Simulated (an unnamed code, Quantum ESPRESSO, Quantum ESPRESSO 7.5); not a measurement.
# tetragonal SnO, 1 layer: capacitance across a vacuum gap

Aim: potential against charge for tetragonal SnO, 1 layer facing a metal electrode, and the capacitance that follows.

Main program and level: Quantum ESPRESSO 7.5; plane-wave DFT, PBE, GBRV ultrasoft pseudopotentials (geometry by the unnamed code with PAW datasets; geometry under PBE).

**1. Set-up**

The cell holds 4 atoms: 2 Sn and 2 O. Its edges and angles: a = 3.850 Å, b = 3.850 Å, c = 17.414 Å, α = 90.0°, β = 90.0°, γ = 90.0°. It derives from SnO. Vacuum lies along c.

**2. Geometry from the unnamed code**

The geometry comes first, from a plane-wave PAW code, so that the later runs on this slab share one structure.

Input file input.yaml:

```yaml
crystal:
  lattice:
    - [3.85, 0.0, 0.0]
    - [0.0, 3.85, 0.0]
    - [0.0, 0.0, 17.4142135624]
  atoms:
    - { symbol: Sn, position: [0.5, 0.0, 0.4593948484] }
    - { symbol: O, position: [0.0, 0.0, 0.5] }
    - { symbol: O, position: [0.5, 0.5, 0.5] }
    - { symbol: Sn, position: [0.0, 0.5, 0.5406051516] }
kpoints:
  mp_grid: { grid: [8, 8, 1] }
hamiltonian:
  xc: pbe
scf:
  occupations: { method: fermi_dirac, width: 0.05 }
  convergence: { dr2_threshold: 1.0e-08 }
efield:
  axis: 3
  dipole_correction: true
  ramp_position: 0.97
  ramp_width: 0.04
relax:
  f_tol: 0.01
  cell: { fix: [c, alpha, beta] }
output:
  write_potential: true
  write_density: true
  volumetric_format: npy
```

Run with:

```bash
$ dft run input.yaml --threads 4 --pin off --max-ram 8192MiB --backend cpu --events-out ev --progress --plain --runs-dir out
```

Numbers of over 12 decimals in the logs are rounded to 6 here.

The program printed:

```text
Warning: relax.cell: scf.convergence.dr2_threshold = 1e-8 eV is looser than the 4e-10 eV advised for a relaxation that steers and ends on the stress (1e-10 eV for each atom of the cell: 4). What an SCF threshold leaves in a stress goes as its square root, and in the free energy as the threshold itself, and one threshold admits the most on a small cell: [figures from the program's tests cut] Set scf.convergence.dr2_threshold to 4e-10 eV or tighter. The threshold is an SCF's pass mark: one that does not reach it within its budget of iterations ends unconverged, or closes short of it on a stop that the run arms, and scf.convergence.dr2_threshold's page says what that costs each kind of run
Engine: dft, aarch64-unknown-linux-gnu
Pseudopotentials: kind: paw
Pseudopotential: Sn, paw, valence charge 14, recommended cutoff 420 eV (normal), Sn.paw
Pseudopotential: O, paw, valence charge 6, recommended cutoff 420 eV (normal), O.paw
Functional definition: PBE
  parameter kappa = 0.804
  parameter beta = 0.066725
  exchange = pbe_x(kappa = kappa, mu = beta*pi^2/3)
  correlation = pbe_c(beta = beta)
Crystal: 4 atoms, lattice volume = 258.122 Å³
Basis set: ecut = 420 eV, 5075 PW (Γ), exchange–correlation on 54×54×240 points (8 copies of the dense FFT grid, shifted against one another)
Bands: 24, of which v1, the nominal top of the filled ones, is band 20 counted from 1 (19 counted from 0)
Symmetry: 8 space group operations
k-points: 15 of 64
Non-local potential: Sn, projectors of the file, l = 0: 2, l = 1: 2, l = 2: 2, l = 3: 2
Non-local potential: O, projectors of the file, l = 0: 2, l = 1: 2, l = 2: 1
PAW form: soft (Blöchl's): semilocal exchange-correlation on the pseudo side does not see the compensation charge
PAW one-centre angular grid: Sn, 590 points (default); XC on 64 Gauss nodes
PAW one-centre angular grid: O, 110 points (default); XC on 64 Gauss nodes
Initial density: superposition of atomic densities (neutral atoms: chi_scale 0, normalization atom), corrected by the library's trained network
Initial wavefunctions: pseudopotential atomic-orbital guess
Functional: x = pbe(κ = 0.804, μ = 0.219515), c = pbe(β = 0.066725)
SCF iter   1: F=—  HF=-13179.428210 eV  |F-HF|=—  |Δ(HF+E_count)|=         —  Δρ=4.82e-3  dr2=5.34e-2  ethr=1.77e-3  p=0.002 e·Å  D=1.14e-3 V/Å  ΔV_dip=-0.02 eV  dr2_dipole=3.59e-6  V_vac-E_F(+/−)=4.29/4.31 eV  ⟨swp⟩=8.6  Hψ=2014  notcnv=0
efield: sawtooth ramp at fractional position 0.9700 (set: `efield.ramp_position`, or a place that a band, a saddle search or an elastic batch's reference lends), width 0.0400; the density the first Hamiltonian is built on has a dipole p = 0.002 e·Å; the dipole correction subtracts the counter field D = 1.14e-3 V/Å, which shifts the + side's vacuum level by -0.02 eV against the − side's; the planar-averaged density in the ramp window peaks in size at 1.1e-4 e/Å³
preconditioner: auto → Resta (q_TF=auto, 2.000 Å⁻¹)  ε∞=1.6  [insulator: Δε(μ)=1.015 eV  Ē_g=18.738 eV  σ=0.050 eV  W_gap=1.00  n_scr=38 (ndim 8)  ℏωp=14.6 eV  f_vac=0.690  D(μ)=0.00/eV (n_scr^D=0)  ε∞_Penn≈1.6  vacuum switching on, ρ_ref=2.5e-2 e/Å³]
SCF iter   2: F=—  HF=-13179.437014 eV  |F-HF|=—  |Δ(HF+E_count)|=   8.80e-3  Δρ=2.38e-3  dr2=9.96e-3  ethr=1.34e-4  p=0.000 e·Å  D=1.91e-4 V/Å  ΔV_dip=-0.00 eV  dr2_dipole=2.18e-7  V_vac-E_F(+/−)=4.40/4.41 eV  ⟨swp⟩=3.1  Hψ=836  notcnv=0
SCF iter   3: F=—  HF=-13179.445740 eV  |F-HF|=—  |Δ(HF+E_count)|=   8.73e-3  Δρ=1.29e-3  dr2=3.44e-3  ethr=2.49e-5  p=0.000 e·Å  D=3.23e-4 V/Å  ΔV_dip=-0.01 eV  dr2_dipole=7.04e-7  V_vac-E_F(+/−)=4.36/4.37 eV  ⟨swp⟩=2.9  Hψ=626  notcnv=0
SCF iter   4: F=—  HF=-13179.449127 eV  |F-HF|=—  |Δ(HF+E_count)|=   3.39e-3  Δρ=4.30e-4  dr2=4.67e-4  ethr=8.60e-6  p=-0.000 e·Å  D=-7.57e-5 V/Å  ΔV_dip=0.00 eV  dr2_dipole=1.08e-7  V_vac-E_F(+/−)=4.40/4.40 eV  ⟨swp⟩=3.1  Hψ=588  notcnv=0
SCF iter   5: F=—  HF=-13179.449249 eV  |F-HF|=—  |Δ(HF+E_count)|=   1.21e-4  Δρ=8.61e-5  dr2=1.13e-5  ethr=1.17e-6  p=-0.000 e·Å  D=-3.25e-6 V/Å  ΔV_dip=0.00 eV  dr2_dipole=4.10e-10  V_vac-E_F(+/−)=4.40/4.40 eV  ⟨swp⟩=3.2  Hψ=721  notcnv=0
SCF iter   6: F=—  HF=-13179.449222 eV  |F-HF|=—  |Δ(HF+E_count)|=   2.61e-5  Δρ=1.81e-5  dr2=5.49e-7  ethr=2.82e-8  p=-0.000 e·Å  D=-1.29e-5 V/Å  ΔV_dip=0.00 eV  dr2_dipole=2.34e-9  V_vac-E_F(+/−)=4.41/4.41 eV  ⟨swp⟩=2.3  Hψ=671  notcnv=0
SCF iter   7: F=—  HF=-13179.449110 eV  |F-HF|=—  |Δ(HF+E_count)|=   1.13e-4  Δρ=2.36e-6  dr2=2.37e-8  ethr=1.37e-9  p=0.000 e·Å  D=1.81e-5 V/Å  ΔV_dip=-0.00 eV  dr2_dipole=3.53e-9  V_vac-E_F(+/−)=4.41/4.41 eV  ⟨swp⟩=2.9  Hψ=724  notcnv=0
SCF iter   8: F=—  HF=-13179.449110 eV  |F-HF|=—  |Δ(HF+E_count)|=   6.03e-8  Δρ=1.39e-6  dr2=2.25e-8  ethr=2.50e-11  p=-0.000 e·Å  D=-1.57e-5 V/Å  ΔV_dip=0.00 eV  dr2_dipole=5.72e-9  V_vac-E_F(+/−)=4.41/4.41 eV  ⟨swp⟩=11.3  Hψ=2852  notcnv=0
SCF iter   9: F=-13179.449110 eV  HF=-13179.449110 eV  |F-HF|=5.46e-11  |Δ(HF+E_count)|=   3.45e-9  Δρ=3.07e-7  dr2=4.51e-10  ethr=2.50e-11  p=0.000 e·Å  D=5.45e-6 V/Å  ΔV_dip=-0.00 eV  dr2_dipole=8.07e-11  V_vac-E_F(+/−)=4.41/4.41 eV  ⟨swp⟩=8.3  Hψ=2765  notcnv=0
SCF 1 converged in 9 iterations: F = -13179.449110 eV  dr2 = 4.51e-10
  greatest PAW one-centre occupation: 0.996 electrons in one spin orbital (limit 2), on the Sn atom at site 0 (counted from 0), in its partial waves of l = 2
relax step   1: F+E_penalty+E_count = -13179.44910983 eV  Δ(F+E_penalty+E_count) = +0.000e0 eV  max|allowed force component| = 7.625e0 eV/Å  Δτ_max = 0.0000 Å  P = +11.176 GPa  Ω = 258.122 Å³  fix = [c, alpha, beta]  reactions: c +6.688 GPa  (9 SCF iters, accepted)
Crystal: 4 atoms, lattice volume = 264.467 Å³
Basis set: ecut = 420 eV, 5227 PW (Γ), exchange–correlation on 54×54×240 points (8 copies of the dense FFT grid, shifted against one another)
Initial density: handed on by an earlier stage of this run
Initial wavefunctions: those handed on with the density
iter 1 solved again at ethr=3.23e-4 eV; its pass at ethr=3.10e-3 eV (dr2=1.29e-1 eV) is discarded
SCF iter   1: F=—  HF=-13182.165247 eV  |F-HF|=—  |Δ(HF+E_count)|=         —  Δρ=8.56e-3  dr2=1.30e-1  ethr=3.23e-4  p=0.000 e·Å  D=5.47e-6 V/Å  ΔV_dip=-0.00 eV  dr2_dipole=2.01e-11  V_vac-E_F(+/−)=4.41/4.41 eV  ⟨swp⟩=1.3  Hψ=2440  notcnv=0
[...]
SCF 3 converged in 8 iterations: F = -13183.181573 eV  dr2 = 3.41e-9
relax step   3: F+E_penalty+E_count = -13183.18157311 eV  Δ(F+E_penalty+E_count) = -1.044e0 eV  max|allowed force component| = 1.149e0 eV/Å  Δτ_max = 0.1945 Å  P = +0.943 GPa  Ω = 262.627 Å³  energy of the carried Pulay correction = -3.539e-3 eV  fix = [c, alpha, beta]  reactions: c +1.525 GPa  (8 SCF iters, accepted)
[...]
relax step   4: F+E_penalty+E_count = -13183.25351813 eV  Δ(F+E_penalty+E_count) = -7.195e-2 eV  max|allowed force component| = 4.793e-1 eV/Å  Δτ_max = 0.1057 Å  P = -0.478 GPa  Ω = 258.293 Å³  energy of the carried Pulay correction = -1.355e-4 eV  fix = [c, alpha, beta]  reactions: c -0.705 GPa  (9 SCF iters, accepted)
[...]
relax step   5: F+E_penalty+E_count = -13183.26588713 eV  Δ(F+E_penalty+E_count) = -1.237e-2 eV  max|allowed force component| = 4.712e-3 eV/Å  Δτ_max = 0.0298 Å  P = -0.061 GPa  Ω = 259.194 Å³  energy of the carried Pulay correction = -8.476e-4 eV  fix = [c, alpha, beta]  reactions: c -0.004 GPa  (8 SCF iters, accepted)
[...]
relax step   6: F+E_penalty+E_count = -13183.26639640 eV  Δ(F+E_penalty+E_count) = -5.093e-4 eV  max|allowed force component| = 4.470e-3 eV/Å  Δτ_max = 0.0010 Å  P = -0.038 GPa  Ω = 258.777 Å³  energy of the carried Pulay correction = -5.180e-4 eV  fix = [c, alpha, beta]  reactions: c -0.003 GPa  (5 SCF iters, accepted)
[...]
relax step   7: F+E_penalty+E_count = -13183.26694669 eV  Δ(F+E_penalty+E_count) = -5.503e-4 eV  max|allowed force component| = 8.725e-5 eV/Å  Δτ_max = 0.0011 Å  P = -0.000 GPa  Ω = 258.206 Å³  energy of the carried Pulay correction = -6.655e-5 eV  fix = [c, alpha, beta]  reactions: c +0.005 GPa  (5 SCF iters, accepted)
Initial wavefunctions: pseudopotential atomic-orbital guess (no wavefunctions were taken with the density)
iter 1 solved again at ethr=3.22e-7 eV; its pass at ethr=3.10e-3 eV (dr2=1.29e-4 eV) is discarded
SCF iter   1: F=—  HF=-13183.267146 eV  |F-HF|=—  |Δ(HF+E_count)|=         —  Δρ=2.17e-6  dr2=6.39e-9  ethr=3.22e-7  p=0.000 e·Å  D=2.49e-6 V/Å  ΔV_dip=-0.00 eV  dr2_dipole=1.36e-12  V_vac-E_F(+/−)=3.82/3.82 eV  ⟨swp⟩=3.5  Hψ=2919  notcnv=0
efield: sawtooth ramp at fractional position 0.9700 (set: `efield.ramp_position`, or a place that a band, a saddle search or an elastic batch's reference lends), width 0.0400; the density the first Hamiltonian is built on has a dipole p = 0.000 e·Å; the dipole correction subtracts the counter field D = 2.49e-6 V/Å, which shifts the + side's vacuum level by -0.00 eV against the − side's; the planar-averaged density in the ramp window peaks in size at 2.8e-6 e/Å³
eigensolver tolerance schedule: the retry pair's looser diagonalisation over-reported the residual by 20140.49 of it (diagonalisation noise at an unbounded share of the residual, at the tolerance the schedule requests for it); recorded, not acted on — ethr = c·dr2/N_el stays at c = 1.0e-1
preconditioner: auto → Resta (q_TF=auto, 1.999 Å⁻¹)  ε∞=1.7  [insulator: Δε(μ)=3.031 eV  Ē_g=17.534 eV  σ=0.050 eV  W_gap=1.00  n_scr=38 (ndim 8)  ℏωp=14.6 eV  f_vac=0.655  D(μ)=0.00/eV (n_scr^D=0)  ε∞_Penn≈1.7  vacuum switching on, ρ_ref=2.2e-2 e/Å³]
SCF iter   2: F=—  HF=-13183.267004 eV  |F-HF|=—  |Δ(HF+E_count)|=   1.43e-4  Δρ=1.98e-6  dr2=9.05e-9  ethr=1.60e-11  p=0.000 e·Å  D=2.02e-6 V/Å  ΔV_dip=-0.00 eV  dr2_dipole=3.28e-13  V_vac-E_F(+/−)=3.82/3.82 eV  ⟨swp⟩=15.6  Hψ=3222  notcnv=0
SCF iter   3: F=-13183.267004 eV  HF=-13183.267004 eV  |F-HF|=6.73e-10  |Δ(HF+E_count)|=  6.00e-11  Δρ=8.94e-7  dr2=1.65e-9  ethr=1.60e-11  p=0.000 e·Å  D=2.19e-6 V/Å  ΔV_dip=-0.00 eV  dr2_dipole=5.18e-16  V_vac-E_F(+/−)=3.82/3.82 eV  ⟨swp⟩=6.7  Hψ=2270  notcnv=0
SCF 8 converged in 3 iterations: F = -13183.267004 eV  dr2 = 1.65e-9
relax step   8: F+E_penalty+E_count = -13183.26700367 eV  Δ(F+E_penalty+E_count) = -5.698e-5 eV  max|allowed force component| = 3.474e-5 eV/Å  Δτ_max = 0.0000 Å  P = -0.003 GPa  Ω = 258.206 Å³  fix = [c, alpha, beta]  reactions: c +0.001 GPa  stress off target by 4.87e-3 GPa on what of the cell is left free  SCF on the basis re-selected at this cell (its energy is not comparable with the rows above)  (3 SCF iters)
basis re-selected at this cell: Δ(F+E_penalty+E_count) = -5.698e-5 eV, ΔP = -0.003 GPa vs the last step (what re-selecting the basis moved, of the pressure what is left beyond the Pulay correction that the steps carried, after the strain that the cell walked since its last selection, with what the two solves' SCF thresholds leave and, on support functions, any second-order correction that the steps lacked; it is no m [...]
WARN: The output density's exchange-correlation potential varies sharply where the density is thin. Do not read a vacuum level from v_tot or v_xc, or from such a field of the output density. On a cell that repeats whose density bears no net charge and no dipole along the vacuum's axis use v_es (v_loc + v_h of the components); under efield.dipole_correction with no amplitude use v_es + v_field, which holds any externa [...]
SCF converged after 3 iterations
Free energy (F): -13183.267004 eV
Harris-Foulkes:  -13183.267004 eV  (|F-HF|=6.73e-10)
Internal energy: -13183.267004 eV  (E = F + TS)
E sigma→0 (E₀):  -13183.267004 eV
Fermi energy:    0.035955 eV
Dipole field:    D = 0.000002 V/Å  (p = 0.000003 e·Å, saw-weighted, corrected)
Work function:   Φ+ = 3.8179 eV   Φ− = 3.8179 eV
Levels:          The Fermi level and band energies are counted from a zero that moves with the ramp; work functions are not
--- Per-component energies (eV) ---
  E_band       = -585.906133
  E_kinetic    = 721.511454
  E_local      = -20004.674976  (includes V_loc(G=0)·N_el)
  E_nonlocal   = 31.609059
  E_hartree    = 9912.128805
  E_xc         = -912.255796
  E_vxc        = -379.357583  (∫ρ·V_xc dr)
  E_paw        = -8587.214112  (= ΣΔE_a)
  E_vpaw       = -779.258356  (= ΣTr[D̂ρ^β])
  E_aug_tail   = 0.004790  (compensation charges beyond the density's cutoff)
  E_efield     = 0.000000  (sawtooth field / dipole correction)
  E_vefield    = -0.000015  (∫n·V_field dr)
  E_ewald      = 5655.623773
  E_smearing   = -0.000000  (= −TS)
  E_closure    = 0.000000  (closes the sum)
  Σ components = -13183.267004   (vs F -13183.267004, Δ=0.00e0)
--- Forces (eV/Å), atoms counted from 1 ---
  atom   1  Sn     0.00000000     0.00000000    -0.00001312
  atom   2  O      0.00000000    -0.00000000    -0.00001075
  atom   3  O     -0.00000000     0.00000000    -0.00001075
  atom   4  Sn    -0.00000000    -0.00000000     0.00003478
  max |Σ_I F_I| component: 1.50e-7 eV/Å
--- Stress (GPa, compression-positive) ---
       -0.004868       0.000000      -0.000000
        0.000000      -0.004868       0.000000
       -0.000000       0.000000       0.000840
  P = ⅓ Tr σ = -0.0030 GPa (-0.030 kbar)
--- Band table (eV; the first three rows and the last of 15) ---
  k-point 0: bands = [... 16 lower, -3.5455, -3.1929, -3.1929, -1.5368, 1.5222, 1.5818, 3.6808, 3.8569]
  k-point 1: bands = [... 16 lower, -3.7233, -3.3262, -3.1364, -1.5201, 1.8747, 1.8918, 3.3965, 3.9035]
  k-point 2: bands = [... 16 lower, -4.0347, -3.6927, -2.9852, -1.5122, 2.4858, 2.4861, 2.6960, 3.7375]
  k-point 14: bands = [... 16 lower, -2.5513, -2.5513, -2.2104, -2.2104, 1.6003, 1.6003, 3.7073, 3.7073]
--- Relaxed structure (7 steps of the walk, 7 accepted, 1 SCFs on fresh bases) ---
  F+E_penalty+E_count = -13183.26700367 eV   max|allowed force component| = 3.474e-5 eV/Å   (the final SCF, on the basis selected at the relaxed cell)
  cell:  # Å, volume = 258.2062 Å³
    - [3.850626, 0.0, 0]
    - [0.0, 3.850626, 0.0]
    - [0, 0.0, 17.4142135624]
  atoms:
    - { symbol: Sn, position: [0.5, 0.0, 0.432553] }
    - { symbol: O, position: [0, 0.0, 0.500000] }
    - { symbol: O, position: [0.5, 0.5, 0.500000] }
    - { symbol: Sn, position: [0, 0.5, 0.567447] }
```

The job ended after 14 s (4 threads of Arm Neoverse V2, shared host; peak memory 0.52 GiB).

Relaxation path:

| step | energy less that of the first step (eV) | largest force component (eV/Å) | pressure (GPa) | volume (Å³) |
| --- | --- | --- | --- | --- |
| 1 | 0.0000 | 7.6246 | 11.18 | 258.12 |
| 2 | -2.6886 | 4.2895 | 4.78 | 264.47 |
| 3 | -3.7325 | 1.1489 | 0.94 | 262.63 |
| 4 | -3.8044 | 0.4793 | -0.48 | 258.29 |
| 5 | -3.8168 | 0.0047 | -0.06 | 259.19 |
| 6 | -3.8173 | 0.0045 | -0.04 | 258.78 |
| 7 | -3.8178 | 0.0001 | 0.00 | 258.21 |
| 8* | -3.8179 | 0.0000 | 0.00 | 258.21 |

Relaxation steps marked * repeat the geometry before them on a plane-wave basis chosen anew for their cell, so energy and pressure can jump there.

Forces are held to the 8 operations that the run works with; a distortion that breaks them can't arise in this run.

```
cell as run  before  after  change
      a (Å)   3.850  3.851  +0.0 %
      b (Å)   3.850  3.851  +0.0 %
```

The atoms that moved most (Å, along periodic axes as changes of fractional coordinates times the final cell, across vacuum about the mean position):

```
atom     dx     dy      dz  length
 Sn1  0.000  0.000  -0.467   0.467
 Sn4  0.000  0.000   0.467   0.467
```

Final coordinates:

```xyz
4
Lattice="3.8506 0.0000 0.0000 0.0000 3.8506 0.0000 0.0000 0.0000 17.4142" Properties=species:S:1:pos:R:3
Sn    1.9253    0.0000    7.5326
O     0.0000    0.0000    8.7071
O     1.9253    1.9253    8.7071
Sn    0.0000    1.9253    9.8816
```

Numbers from this step:

| Property | Result |
| --- | --- |
| free energy | -13183.2670 eV |
| Fermi energy | 0.03595 eV |
| gap by band count | 3.031 eV |
| symmetry operations | 8 |
| dipole along the normal | 3.09e-6 e·Å |
| vacuum level at the upper face over a Fermi level inside the gap | 3.818 eV |
| vacuum level at the lower face over a Fermi level inside the gap | 3.818 eV |

(Continued in part 2 of 4.)

[Logs are printed without paths, hosts, clocks, repeated set-up lines and the standing remarks that a program may print on its own settings, such as how far it seeks lower states.]

[Hosts, paths, dates, database ids (printed as entryN), source tags and the programs' standing remarks are cut or masked in the printed files.]

[Maps of the electrostatic potential energy from the unnamed code leave out the sawtooth potential of an applied field or a dipole correction, so their vacuum need not be flat; planar profiles and work functions include it.]
